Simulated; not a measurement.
# I(V) of Pd(111) / 5.0 Å / 2 layers Al(111) / 4.5 Å / Pd(111)

How does Pd(111) / 5.0 Å / 2 layers Al(111) / 4.5 Å / Pd(111) conduct as the bias rises, and where does the voltage fall?

Calculated with an electronic-structure code; plane-wave DFT, PBE, PAW files; density and current solved under bias between two reservoirs (Landauer), atoms on ideal sites; PAW set soft_1.

### Step 1. Set-up

The cell holds 24 atoms: 22 Pd and 2 Al. Cell: a = 2.751 Å, b = 2.751 Å, c = 70.947 Å, α = 90.0°, β = 90.0°, γ = 120.0°. It derives from Pd and Al. Regions: left lead, 11 atoms (11 Pd); right lead, 11 atoms (11 Pd); film, 2 atoms (2 Al). Vacuum lies along c.

### Step 2. With a voltage probe of 50 meV

The density is solved on a 8×8 mesh with one point along the slab's normal, since vacuum closes the cell; the transmission takes a finer 16×16 mesh, because tunnelling weighs small parts of the zone. The current is taken at 300 K, and the energy step of 0.036 eV resolves that Fermi function; the density is filled with the wider smearing of 0.1 eV, which the coarser mesh needs. The outer part of each lead acts as a reservoir. The middle film gets a voltage probe: a level width of 0.05 eV and a Fermi level of its own, at which no net current enters it.

The input, input.yaml:

```yaml
crystal:
  lattice:
    - [2.7505039575, 0.0, 0.0]
    - [-1.3752519787, 2.3820063004, 0.0]
    - [0.0, 0.0, 70.9465679958]
  atoms:
    - { symbol: Pd, position: [0.0, 0.0, 0.0986658016] }
    - { symbol: Pd, position: [0.3333333333, 0.6666666667, 0.1303202866] }
    - { symbol: Pd, position: [0.6666666667, 0.3333333333, 0.1619747717] }
    - { symbol: Pd, position: [0.0, 0.0, 0.1936292568] }
    - { symbol: Pd, position: [0.3333333333, 0.6666666667, 0.2252837418] }
    - { symbol: Pd, position: [0.6666666667, 0.3333333333, 0.2569382269] }
    - { symbol: Pd, position: [0.0, 0.0, 0.288592712] }
    - { symbol: Pd, position: [0.3333333333, 0.6666666667, 0.320247197] }
    - { symbol: Pd, position: [0.6666666667, 0.3333333333, 0.3519016821] }
    - { symbol: Pd, position: [0.0, 0.0, 0.3835561672] }
    - { symbol: Pd, position: [0.3333333333, 0.6666666667, 0.4152106522] }
    - { symbol: Al, position: [0.6666666667, 0.3333333333, 0.4856862248] }
    - { symbol: Al, position: [0.0, 0.0, 0.5213613325] }
    - { symbol: Pd, position: [0.0, 0.0, 0.5847893478] }
    - { symbol: Pd, position: [0.3333333333, 0.6666666667, 0.6164438328] }
    - { symbol: Pd, position: [0.6666666667, 0.3333333333, 0.6480983179] }
    - { symbol: Pd, position: [0.0, 0.0, 0.679752803] }
    - { symbol: Pd, position: [0.3333333333, 0.6666666667, 0.711407288] }
    - { symbol: Pd, position: [0.6666666667, 0.3333333333, 0.7430617731] }
    - { symbol: Pd, position: [0.0, 0.0, 0.7747162582] }
    - { symbol: Pd, position: [0.3333333333, 0.6666666667, 0.8063707432] }
    - { symbol: Pd, position: [0.6666666667, 0.3333333333, 0.8380252283] }
    - { symbol: Pd, position: [0.0, 0.0, 0.8696797134] }
    - { symbol: Pd, position: [0.3333333333, 0.6666666667, 0.9013341984] }
kpoints:
  mp_grid: { grid: [8, 8, 1] }
hamiltonian:
  xc: pbe
  pseudopotentials: { kind: paw, paw: { folder: soft_1 } }
scf:
  occupations: { method: fermi_dirac, width: 0.1 }
  max_iter: 80
output:
  current_voltage:
    leads: [[4, 5], [17, 18]]
    bias: [0.5]
    kmesh: [16, 16]
    de: 0.036
    electrode_ends: [10, 13]
    voltage_probe: { sites: [11, 12], broadening: 0.05 }
  write_potential: true
  write_density: true
  volumetric_format: npy
```

Command:

```bash
$ dft run input.yaml --threads 4 --pin off --max-ram 15360MiB --backend cpu --events-out ev --progress --plain --runs-dir out
```

Numbers of over 12 decimals in the logs are rounded to 6 here.

The log of the run:

```text
Engine: dft, aarch64-unknown-linux-gnu
Pseudopotentials: kind: paw
Pseudopotential: Pd, paw, valence charge 18, recommended cutoff 420 eV (normal), soft_1/Pd.paw
Pseudopotential: Al, paw, valence charge 3, recommended cutoff 420 eV (normal), soft_1/Al.paw
Functional definition: PBE
  parameter kappa = 0.804
  parameter beta = 0.066725
  exchange = pbe_x(kappa = kappa, mu = beta*pi^2/3)
  correlation = pbe_c(beta = beta)
Crystal: 24 atoms, lattice volume = 464.822 Å³
Basis set: ecut = 420 eV, 9087 PW (Γ)
Bands: 242, of which v1, the nominal top of the filled ones, is band 201 counted from 1 (200 counted from 0)
Symmetry: 6 space group operations
Space group: P3m1 (ITA 156), of the structure as read, at distance tolerance 7.7e-5 Å
k-points: 10 of 64 (time reversal used)
Non-local potential: Pd, projectors of the file, l = 0: 2, l = 1: 2, l = 2: 2, l = 3: 1
Non-local potential: Al, projectors of the file, l = 0: 2, l = 1: 2, l = 2: 1
PAW form: soft (Blöchl's): semilocal exchange-correlation on the pseudo side does not see the compensation charge
PAW one-centre angular grid: Pd, 590 points (default); XC on 64 Gauss nodes
PAW one-centre angular grid: Al, 110 points (default); XC on 64 Gauss nodes
Initial wavefunctions: pseudopotential atomic-orbital guess
Functional: x = pbe(κ = 0.804, μ = 0.219515), c = pbe(β = 0.066725)
SCF iter   1: F=—  HF=-154504.295954 eV  |F-HF|=—  |Δ(HF+E_count)|=         —  Δρ=1.51e-1  dr2=1.38e3  ethr=3.10e-3  ⟨swp⟩=6.6  Hψ=10202  notcnv=0  defer=54
preconditioner: auto → LDOS  [metal: Δε(μ)=0.002 eV  Ē_g=6.757 eV  σ=0.100 eV  W_gap=0.00  n_scr=114 (ndim 8)  ℏωp=25.9 eV  f_vac=0.211  D(μ)=48.57/eV (n_scr^D=572)  β→1.0]
SCF iter   2: F=—  HF=-154502.193724 eV  |F-HF|=—  |Δ(HF+E_count)|=    2.10e0  Δρ=1.49e-1  dr2=2.33e2  ethr=3.10e-3  ⟨swp⟩=3.0  Hψ=6368  notcnv=0  defer=147
SCF iter   3: F=—  HF=-154476.368297 eV  |F-HF|=—  |Δ(HF+E_count)|=    2.58e1  Δρ=1.43e-2  dr2=4.11e0  ethr=3.10e-3  ⟨swp⟩=2.5  Hψ=5052  notcnv=0  defer=227
SCF iter   4: F=—  HF=-154476.427304 eV  |F-HF|=—  |Δ(HF+E_count)|=   5.90e-2  Δρ=5.81e-3  dr2=1.54e0  ethr=1.02e-3  ⟨swp⟩=2.6  Hψ=3752  notcnv=0  defer=199
SCF iter   5: F=—  HF=-154476.464002 eV  |F-HF|=—  |Δ(HF+E_count)|=   3.67e-2  Δρ=3.04e-3  dr2=2.54e-1  ethr=3.83e-4  ⟨swp⟩=2.0  Hψ=2757  notcnv=0  defer=199
SCF iter   6: F=—  HF=-154476.485384 eV  |F-HF|=—  |Δ(HF+E_count)|=   2.14e-2  Δρ=1.13e-3  dr2=7.26e-1  ethr=6.33e-5  ⟨swp⟩=2.2  Hψ=3230  notcnv=0  defer=200  recentre
SCF iter   7: F=—  HF=-154476.482108 eV  |F-HF|=—  |Δ(HF+E_count)|=   3.28e-3  Δρ=4.78e-4  dr2=4.66e-3  ethr=6.33e-5  ⟨swp⟩=1.5  Hψ=2484  notcnv=0  defer=198
SCF iter   8: F=—  HF=-154476.482245 eV  |F-HF|=—  |Δ(HF+E_count)|=   1.37e-4  Δρ=1.79e-4  dr2=3.26e-3  ethr=1.16e-6  ⟨swp⟩=1.8  Hψ=2998  notcnv=0  defer=198
SCF iter   9: F=—  HF=-154476.482209 eV  |F-HF|=—  |Δ(HF+E_count)|=   3.64e-5  Δρ=8.86e-5  dr2=2.18e-4  ethr=8.11e-7  ⟨swp⟩=1.0  Hψ=2222  notcnv=0  defer=198
SCF iter  10: F=—  HF=-154476.482211 eV  |F-HF|=—  |Δ(HF+E_count)|=   2.10e-6  Δρ=3.36e-5  dr2=7.65e-5  ethr=5.43e-8  ⟨swp⟩=1.4  Hψ=2572  notcnv=0  defer=198
SCF iter  11: F=—  HF=-154476.482528 eV  |F-HF|=—  |Δ(HF+E_count)|=   3.17e-4  Δρ=9.28e-6  dr2=1.02e-5  ethr=1.90e-8  ⟨swp⟩=1.1  Hψ=2262  notcnv=0  defer=198
SCF iter  12: F=—  HF=-154476.482528 eV  |F-HF|=—  |Δ(HF+E_count)|=   1.20e-7  Δρ=3.31e-6  dr2=1.03e-6  ethr=2.53e-9  ⟨swp⟩=1.5  Hψ=2386  notcnv=0  defer=198
SCF iter  13: F=-154476.482528 eV  HF=-154476.482528 eV  |F-HF|=6.80e-8  |Δ(HF+E_count)|=   5.99e-8  Δρ=1.86e-6  dr2=7.07e-8  ethr=2.49e-11  ⟨swp⟩=11.2  Hψ=10256  notcnv=0
SCF 1 converged in 13 iterations: F = -154476.482528 eV  dr2 = 7.07e-8
  greatest PAW one-centre occupation: 0.999 electrons in one spin orbital (limit 2), on the Pd atom at site 9 (counted from 0), in its partial waves of l = 0
bias +0 V, iteration  1: dr2 2.49e-1 eV, mean Fermi level 13.1501 eV
bias +0 V, iteration  2: dr2 5.80e-3 eV, mean Fermi level 13.1479 eV
bias +0 V, iteration  3: dr2 2.77e-3 eV, mean Fermi level 13.1502 eV
bias +0 V, iteration  4: dr2 3.05e-4 eV, mean Fermi level 13.1494 eV
bias +0 V, iteration  5: dr2 7.21e-5 eV, mean Fermi level 13.1498 eV
bias +0 V, iteration  6: dr2 9.48e-6 eV, mean Fermi level 13.1498 eV
bias +0 V, iteration  7: dr2 1.56e-6 eV, mean Fermi level 13.1498 eV
bias +0 V, iteration  8: dr2 3.90e-7 eV, mean Fermi level 13.1497 eV
bias +0 V, iteration  9: dr2 7.00e-8 eV, mean Fermi level 13.1497 eV
transmission: 123 of 1230 steps passed
transmission: 246 of 1230 steps passed
[...]
transmission: 1230 of 1230 steps passed
bias +0.5 V, iteration  1: dr2 2.82e3 eV, mean Fermi level 13.2013 eV
bias +0.5 V, iteration  2: dr2 6.13e2 eV, mean Fermi level 13.1572 eV
bias +0.5 V, iteration  3: dr2 1.71e1 eV, mean Fermi level 13.1696 eV
bias +0.5 V, iteration  4: dr2 2.25e0 eV, mean Fermi level 13.1672 eV
bias +0.5 V, iteration  5: dr2 7.14e-3 eV, mean Fermi level 13.1634 eV
bias +0.5 V, iteration  6: dr2 3.51e-2 eV, mean Fermi level 13.1648 eV
bias +0.5 V, iteration  7: dr2 7.58e-3 eV, mean Fermi level 13.1645 eV
bias +0.5 V, iteration  8: dr2 7.52e-4 eV, mean Fermi level 13.1649 eV
bias +0.5 V, iteration  9: dr2 1.89e-4 eV, mean Fermi level 13.1647 eV
bias +0.5 V, iteration 10: dr2 5.55e-6 eV, mean Fermi level 13.1646 eV
bias +0.5 V, iteration 11: dr2 1.80e-6 eV, mean Fermi level 13.1646 eV
bias +0.5 V, iteration 12: dr2 1.89e-6 eV, mean Fermi level 13.1647 eV
bias +0.5 V, iteration 13: dr2 5.64e-7 eV, mean Fermi level 13.1647 eV
bias +0.5 V, iteration 14: dr2 3.18e-8 eV, mean Fermi level 13.1647 eV
transmission: 123 of 1230 steps passed
transmission: 246 of 1230 steps passed
[...]
transmission: 1230 of 1230 steps passed
bias +0.5 V, iteration  1: dr2 9.99e-2 eV, mean Fermi level 13.1634 eV
bias +0.5 V, iteration  2: dr2 1.60e-1 eV, mean Fermi level 13.1570 eV
bias +0.5 V, iteration  3: dr2 8.48e-4 eV, mean Fermi level 13.1610 eV
bias +0.5 V, iteration  4: dr2 4.78e-4 eV, mean Fermi level 13.1597 eV
bias +0.5 V, iteration  5: dr2 7.70e-5 eV, mean Fermi level 13.1602 eV
bias +0.5 V, iteration  6: dr2 3.84e-6 eV, mean Fermi level 13.1603 eV
bias +0.5 V, iteration  7: dr2 9.50e-7 eV, mean Fermi level 13.1604 eV
bias +0.5 V, iteration  8: dr2 3.83e-7 eV, mean Fermi level 13.1603 eV
bias +0.5 V, iteration  9: dr2 4.73e-8 eV, mean Fermi level 13.1603 eV
transmission: 123 of 1230 steps passed
transmission: 246 of 1230 steps passed
[...]
transmission: 1230 of 1230 steps passed
bias +0.5 V, iteration  1: dr2 1.18e-2 eV, mean Fermi level 13.1608 eV
bias +0.5 V, iteration  2: dr2 3.33e-3 eV, mean Fermi level 13.1621 eV
bias +0.5 V, iteration  3: dr2 4.33e-5 eV, mean Fermi level 13.1615 eV
bias +0.5 V, iteration  4: dr2 1.14e-5 eV, mean Fermi level 13.1617 eV
bias +0.5 V, iteration  5: dr2 1.94e-7 eV, mean Fermi level 13.1616 eV
bias +0.5 V, iteration  6: dr2 1.06e-7 eV, mean Fermi level 13.1616 eV
bias +0.5 V, iteration  7: dr2 1.23e-8 eV, mean Fermi level 13.1616 eV
transmission: 123 of 1230 steps passed
transmission: 246 of 1230 steps passed
[...]
transmission: 1230 of 1230 steps passed
WARN: The output density's exchange-correlation potential varies sharply where the density is thin. Do not read a vacuum level from v_tot or v_xc, or from such a field of the output density. On a cell that repeats whose density bears no net charge and no dipole along the vacuum's axis use v_es (v_loc + v_h of the components); under efield.dipole_correction with no amplitude use v_es + v_field, which holds any externa [...]
SCF converged after 13 iterations
Free energy (F): -154476.482528 eV
Harris-Foulkes:  -154476.482528 eV  (|F-HF|=6.80e-8)
Internal energy: -154475.066560 eV  (E = F + TS)
E sigma→0 (E₀):  -154475.774544 eV
Entropy (-TS):   -1.415968 eV (-58.999 meV/atom)
Fermi energy:    13.146425 eV
--- Per-component energies (eV) ---
  E_band       = -5577.554300
  E_kinetic    = 9917.176595
  E_local      = -626524.962578  (includes V_loc(G=0)·N_el)
  E_nonlocal   = 8177.236241
  E_hartree    = 308078.928571
  E_xc         = -3121.017921
  E_vxc        = -3909.786462  (∫ρ·V_xc dr)
  E_paw        = -84779.052639  (= ΣΔE_a)
  E_vpaw       = -9394.905881  (= ΣTr[D̂ρ^β])
  E_aug_tail   = 0.005300  (compensation charges beyond the density's cutoff)
  E_ewald      = 233776.619871
  E_smearing   = -1.415968  (= −TS)
  E_closure    = -0.000000  (closes the sum)
  Σ components = -154476.482528   (vs F -154476.482528, Δ=0.00e0)
--- Band table (eV; the first three rows and the last of 10) ---
  k-point 0: bands = [... 197 lower, 12.3997, 12.3997, 12.4000, 12.4000, 12.4535, 12.4991, 12.6410, 12.6410, ... 37 higher]
  k-point 1: bands = [... 197 lower, 12.1865, 12.2097, 12.2145, 12.2147, 12.4216, 12.4219, 12.4912, 12.5132, ... 37 higher]
  k-point 2: bands = [... 197 lower, 12.3510, 12.3511, 12.4743, 12.4744, 12.5992, 12.6217, 12.6830, 12.6833, ... 37 higher]
  k-point 9: bands = [... 197 lower, 13.0195, 13.0854, 13.0855, 13.0990, 13.0992, 14.5026, 16.4757, 17.2624, ... 37 higher]
--- Current–voltage curve ---
  leads      : [4, 5] from 7.00 to 29.46 and [17, 18] from 41.49 to 63.95 Å, reservoirs outside 21.29 and 49.66
  electrodes : end at 29.46 and 41.49 Å
  density    : 274 bands, filled at a thermal energy of 1.000e-1 eV; current at 300 K
  bias (V)   current (A)   every other point   every other energy   edges, levels   drop (V)   electrons moved   misfit (meV)   iterations
        +0      0.0000e0            0.0000e0             0.0000e0        0.0000e0     +0.000            0.00e0           27.8   9
      +0.5     6.8911e-7           5.3641e-7            6.8426e-7       1.3873e-8     +0.495           6.20e-3           28.9   30
  At 0 V the conductance is 1.3293e-6 S, 2.0290e13 S/m².
```

It took 19 min on 4 threads of Arm Neoverse N1, shared host; peak memory 3.2 GiB; 61 min of CPU time.

Reading the cycles: dr2 is the Hartree energy of the density residual (eV), the measure of convergence; HF is the Harris–Foulkes estimate of the energy, which meets the free energy F at convergence.

Numbers from this step:

| Item | Value |
| --- | --- |
| free energy | -154476.4825 eV |
| energy at zero smearing | -154475.7745 eV |
| Fermi energy | 13.15 eV |
| conductance at 0 V | 2.03e13 S/m² |
| conductance at 0 V per cell | 0.01716 G₀ |
| current at 0.5 V | 6.89e-7 A |
| voltage drop at 0.5 V | 0.4948 V |
| cell area | 6.552 Å² |
| I/V at the lowest positive bias, per cell | 0.01779 G₀ |

Cell area 6.552 Å². The current through one cell, I by bias:

```
bias (V)  current through one cell, I (μA)
   0.000                                 0
   0.500                             0.689
```

Curves for up to five of the biases; the window between the two Fermi levels is ±V/2. Transmission per spin, zone mean against energy, zero at the mean Fermi level; read off at these points:

```
energy (eV)      0 V    0.5 V
     -0.540        -   0.0139
     -0.504        -   0.0168
     -0.432        -   0.0121
     -0.396        -   0.0160
     -0.324        -   0.0239
     -0.288   0.0215   0.0200
     -0.216   0.0127   0.0114
     -0.180   0.0136   0.0106
     -0.144   0.0119   0.0118
     -0.072  0.00892   0.0136
     -0.036  0.00919   0.0130
      0.000  0.00972   0.0114
      0.036   0.0102   0.0101
      0.072  0.00947  0.00972
      0.144  0.00787  0.00900
      0.180  0.00780  0.00916
      0.216  0.00827  0.00933
      0.288  0.00942   0.0102
      0.324        -   0.0109
      0.396        -   0.0131
      0.432        -   0.0147
      0.504        -   0.0176
      0.540        -   0.0183
```

Open channels of the leads at 0 V, zone mean against energy, zero at the Fermi level:

```
energy (eV)  channels left  channels right
     -0.288           1.95            1.95
     -0.252           1.95            1.95
     -0.216           1.97            1.97
     -0.180           1.92            1.92
     -0.144           1.83            1.83
     -0.108           1.78            1.78
     -0.072           1.59            1.59
     -0.036           1.41            1.41
      0.000           1.18            1.18
      0.036           1.11            1.11
      0.072          0.988           0.988
      0.108          0.965           0.965
      0.144           1.01            1.01
      0.180          0.777           0.777
      0.216          0.754           0.754
      0.252          0.648           0.648
      0.288          0.496           0.496
```

Hartree potential energy less that at 0 V, planar mean, 0.5 V against z:

```
z (Å)  Hartree potential energy less that at 0 V, planar mean, 0.5 V (eV)
  0.0                                                             0.00814
  2.5                                                               0.124
  5.0                                                               0.236
  7.5                                                               0.261
 10.0                                                               0.262
 12.5                                                               0.261
 15.0                                                               0.261
 17.5                                                               0.260
 20.0                                                               0.260
 22.5                                                               0.261
 25.0                                                               0.261
 27.5                                                               0.261
 30.0                                                               0.261
 32.5                                                             -0.0157
 35.0                                                              -0.107
 37.5                                                              -0.108
 40.0                                                              -0.216
 42.5                                                              -0.232
 45.0                                                              -0.235
 47.5                                                              -0.234
 50.0                                                              -0.236
 52.5                                                              -0.237
 55.0                                                              -0.238
 57.5                                                              -0.238
 60.0                                                              -0.238
 62.5                                                              -0.239
 65.0                                                              -0.236
 67.5                                                              -0.150
 70.0                                                             -0.0355
```

The biased cycles converged, and the potential of a lead differs from one period to the next by at most 29 meV, within some hundredths of an eV as wanted.

By hand: at 0.5 V the transmission averages 0.0106 per spin between −V/2 and V/2, so I ≈ G0 T V = 7.748×10⁻⁵ S × 0.0106 × 0.5 V = 4.1e-7 A, against 6.9e-7 A from the program's sum. The listed transmission is the coherent part alone; the rest of the current passes by way of the voltage probe.

(Continued in part 2 of 2.)

[Logs are printed without paths, hosts, clocks, repeated set-up lines and the standing remarks that a program may print on its own settings, such as how far it seeks lower states.]

[Hosts, paths, dates, database ids (printed as entryN), source tags and the programs' standing remarks are cut or masked in the printed files.]
